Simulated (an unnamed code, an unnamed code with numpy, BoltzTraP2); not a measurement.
# Rb3TeBr (invented, antiperovskite type): deformation potentials from strained cells, part 2 of 2

Aim: how do the band edges of Rb3TeBr (invented, antiperovskite type) move and split under small strains? The cell was relaxed beforehand at this level; its volume lies 20.3 % under that of the starting entry.

unnamed code; DFT PBE, scalar-relativistic, plane waves, PAW.

So far. Step 6 (Strained cell: along z, +0.5 %): At this level the gap is 1.57 eV on the k-mesh of the self-consistent run, which can miss the band edges. Step 7 (Strained cell: along z, -0.5 %): The run ends at a pressure of 0.03 GPa.

## Step 8: Strained cell: shear along [111], +0.5 %

A shear along [111] gives the trigonal potential and C44.

The cell differs from the one that the last finished run ended in (c 6.882 → 6.917 Å, α 90.0 → 89.4°, β 90.0 → 89.4°, γ 90.0 → 89.4°).

input.yaml reads:

```yaml
crystal:
  lattice:
    - [6.9164165111, 0.0345820826, 0.0345820826]
    - [0.0345820826, 6.9164165111, 0.0345820826]
    - [0.0345820826, 0.0345820826, 6.9164165111]
  atoms:
    - { symbol: Br, position: [0.0, 0.0, 0.0] }
    - { symbol: Te, position: [0.5, 0.5, 0.5] }
    - { symbol: Rb, position: [0.5, 0.5, 0.0] }
    - { symbol: Rb, position: [0.5, 0.0, 0.5] }
    - { symbol: Rb, position: [0.0, 0.5, 0.5] }
kpoints:
  mp_grid: { grid: [4, 4, 4] }
hamiltonian:
  xc: pbe
scf:
  occupations: { method: gaussian, width: 0.01 }
  n_extra_bands: 9
output:
  forces: true
  stress: true
  eigenvalues: true
  eigenstates: { kpoints: [[0.0, 0.0, 0.0], [0.0, 0.0, 0.0]] }
  write_potential: true
  volumetric_format: npy
```

On the command line:

```sh
> dft run input.yaml --threads 4 --pin off --max-ram 9216MiB --backend cpu --events-out ev --progress --plain --runs-dir out
```

Numbers of over 12 decimals in the logs are rounded to 6 here.

Log:

```text
[...]
Crystal: 5 atoms, lattice volume = 330.835 Å³
Basis set: ecut = 420 eV, 6487 PW (Γ), exchange–correlation on 96×96×96 points (8 copies of the dense FFT grid, shifted against one another)
Bands: 34, of which v1, the nominal top of the filled ones, is band 25 counted from 1 (24 counted from 0)
Symmetry: 12 space group operations
[...]
k-points: 13 of 64
[...]
k-point 0: bands = [... 21 lower, -0.1124, 1.0743, 1.0812, 1.0812, 2.6541, 4.5612, 4.5612, 5.0605, ... 5 higher]
  k-point 1: bands = [... 21 lower, -0.1128, 0.6823, 1.0412, 1.0450, 3.0511, 4.5667, 4.8255, 5.1694, ... 5 higher]
  k-point 2: bands = [... 21 lower, -0.1126, 0.3571, 1.0070, 1.0100, 3.8443, 3.9227, 5.2903, 5.3717, ... 5 higher]
  k-point 12: bands = [... 21 lower, -0.1486, 0.2638, 0.2883, 0.2883, 4.9741, 5.1111, 5.1941, 5.1941, ... 5 higher]
[key lines of the parts left out:]
SCF converged after 6 iterations
Free energy (F): -19570.543149 eV
Fermi energy:    1.867691 eV
P = ⅓ Tr σ = -0.0088 GPa (-0.088 kbar)
```

Run time: 2 s. Hardware: 4 threads of Intel Xeon Platinum 8488C (Sapphire Rapids), shared host; peak memory 0.74 GiB.

From the run's Fermi level; bands 1 to 25 are filled. Levels at the listed points:

| k1 | k2 | k3 | band 23 (eV) | band 24 (eV) | band 25 (eV) | band 26 (eV) | band 27 (eV) | band 28 (eV) |
| --- | --- | --- | --- | --- | --- | --- | --- | --- |
| 0 | 0 | 0 | -0.7934 | -0.7864 | -0.7864 | 0.7864 | 2.693 | 2.693 |
| 0 | 0 | 0 | -0.7934 | -0.7864 | -0.7864 | 0.7864 | 2.693 | 2.693 |

The run ends at a pressure of -0.01 GPa.

## Step 9: Strained cell: shear along [111], -0.5 %

The opposite sign, so that central differences cancel the even orders.

The cell differs from the one that the last finished run ended in (α 89.4 → 90.6°, β 89.4 → 90.6°, γ 89.4 → 90.6°).

input.yaml, as its differences from that of step 8:

```diff
@@ -2,5 +2,5 @@
   lattice:
-    - [6.9164165111, 0.0345820826, 0.0345820826]
-    - [0.0345820826, 6.9164165111, 0.0345820826]
-    - [0.0345820826, 0.0345820826, 6.9164165111]
+    - [6.9164165111, -0.0345820826, -0.0345820826]
+    - [-0.0345820826, 6.9164165111, -0.0345820826]
+    - [-0.0345820826, -0.0345820826, 6.9164165111]
   atoms:
```

Log:

```text
[...]
Crystal: 5 atoms, lattice volume = 330.834 Å³
Basis set: ecut = 420 eV, 6505 PW (Γ), exchange–correlation on 96×96×96 points (8 copies of the dense FFT grid, shifted against one another)
Bands: 34, of which v1, the nominal top of the filled ones, is band 25 counted from 1 (24 counted from 0)
Symmetry: 12 space group operations
[...]
k-points: 13 of 64
[...]
k-point 0: bands = [... 21 lower, -0.1132, 1.0765, 1.0765, 1.0839, 2.6541, 4.5612, 4.5612, 5.0696, ... 5 higher]
  k-point 1: bands = [... 21 lower, -0.1130, 0.6823, 1.0411, 1.0452, 3.0511, 4.5667, 4.8254, 5.1703, ... 5 higher]
  k-point 2: bands = [... 21 lower, -0.1127, 0.3572, 1.0069, 1.0101, 3.8443, 3.9227, 5.2906, 5.3717, ... 5 higher]
  k-point 12: bands = [... 21 lower, -0.1481, 0.2719, 0.2719, 0.2966, 4.9744, 5.1380, 5.1380, 5.2232, ... 5 higher]
[key lines of the parts left out:]
SCF converged after 6 iterations
Free energy (F): -19570.543132 eV
Fermi energy:    1.868978 eV
P = ⅓ Tr σ = -0.0088 GPa (-0.088 kbar)
```

It took 2.2 s on 4 threads; peak memory 0.73 GiB.

From the run's Fermi level; bands 1 to 25 are filled. Levels at the listed points:

| k1 | k2 | k3 | band 23 (eV) | band 24 (eV) | band 25 (eV) | band 26 (eV) | band 27 (eV) | band 28 (eV) |
| --- | --- | --- | --- | --- | --- | --- | --- | --- |
| 0 | 0 | 0 | -0.7925 | -0.7925 | -0.7851 | 0.7851 | 2.692 | 2.692 |
| 0 | 0 | 0 | -0.7925 | -0.7925 | -0.7851 | 0.7851 | 2.692 | 2.692 |

The run ends at a pressure of -0.01 GPa.

## Step 10: Deformation potentials

Levels of different cells share no zero. Differences between bands need none; single edges are taken against the potential at the nuclei and a deep semicore band.

This step: DFT PBE, scalar-relativistic, plane waves, PAW (unnamed code with numpy post-processing).

This step gave:

* bulk modulus: 7.4 GPa
* conduction volume potential: -0.014 eV, from the deepest semicore band
* valence volume potential: -0.33 eV, from the deepest semicore band
* C11: 20.6 GPa
* C12: 0.8 GPa
* C44: 1.4 GPa
* shear deformation potential b: -1.036 eV (Bir-Pikus, valence band at Γ)
* shear deformation potential d: -0.275 eV (Bir-Pikus, valence band at Γ)
* effective acoustic potentials: 0.01, 1.82 eV, electrons and holes, as the scattering model takes them: the volume part, with a shear part where a uniaxial potential or b and d were obtained; below cubic symmetry the r.m.s. over the strain directions that were run, each counted once
* volume deformation potential of the gap: 0.316 eV, dE_gap/dlnV
* pressure coefficient of the gap: -42.7 meV/GPa

Central differences at +-0.005; hydro per unit volume strain; trig: xy = yz = xz; mean over a degenerate set; potential at the nuclei: smooth potential under a Gaussian of 0.2 Å, mean over atoms; neither reference gives absolute potentials. Deformation, by row:

| strain | band | point | kx (Å⁻¹) | ky (Å⁻¹) | kz (Å⁻¹) | dE/d(strain), from the electrostatic potential at the nuclei (eV) | the same from the deepest semicore band (eV) | lowest branch less the mean (eV) | highest branch less the mean (eV) |
| --- | --- | --- | --- | --- | --- | --- | --- | --- | --- |
| hydro | conduction | Γ | 0 | 0 | 0 | 0.582 | -0.014 | - | - |
| hydro | valence | Γ | 0 | 0 | 0 | 0.266 | -0.33 | 0 | 0 |
| zz | conduction | Γ | 0 | 0 | 0 | 0.581 | -0.016 | - | - |
| zz | valence | Γ | 0 | 0 | 0 | 0.267 | -0.33 | -2.072 | 1.036 |
| trig | conduction | Γ | 0 | 0 | 0 | 0 | 0.001 | - | - |
| trig | valence | Γ | 0 | 0 | 0 | -0.001 | -0.001 | -0.953 | 0.476 |

One per cent more volume, by uniform scaling, moves the gap of 1.58 eV by +3 meV.

## Step 11: What came out

* bulk modulus: 7.4 GPa
* conduction volume potential: -0.014 eV, from the deepest semicore band
* valence volume potential: -0.33 eV, from the deepest semicore band
* C11: 20.6 GPa
* C12: 0.8 GPa
* C44: 1.4 GPa
* shear deformation potential b: -1.036 eV (Bir-Pikus, valence band at Γ)
* shear deformation potential d: -0.275 eV (Bir-Pikus, valence band at Γ)
* effective acoustic potentials: 0.01, 1.82 eV, electrons and holes, as the scattering model takes them: the volume part, with a shear part where a uniaxial potential or b and d were obtained; below cubic symmetry the r.m.s. over the strain directions that were run, each counted once
* volume deformation potential of the gap: 0.316 eV, dE_gap/dlnV
* pressure coefficient of the gap: -42.7 meV/GPa

The gap changes by 0.32 eV per unit of uniform volume strain, and by -43 meV per GPa of hydrostatic pressure. Uniform shrinking of the cell narrows the gap. Differences between bands need no reference. Shifts of a single edge depend on the reference, and neither one used here is absolute. Spin–orbit coupling is left out, which can shift and split bands of the heavier elements. The structure was built on a prototype and is not known to exist; its stability against other structures was not tested. A zone-centre mode is imaginary: this structure is unstable and would distort.

[Launcher and loader lines and one remark on files are left out of these logs.]

[Logs are printed without paths, hosts, clocks, repeated set-up lines and the standing remarks that a program may print on its own settings, such as how far it seeks lower states.]

[Hosts, paths, dates, database ids (printed as entryN), source tags and the programs' standing remarks are cut or masked in the printed files.]
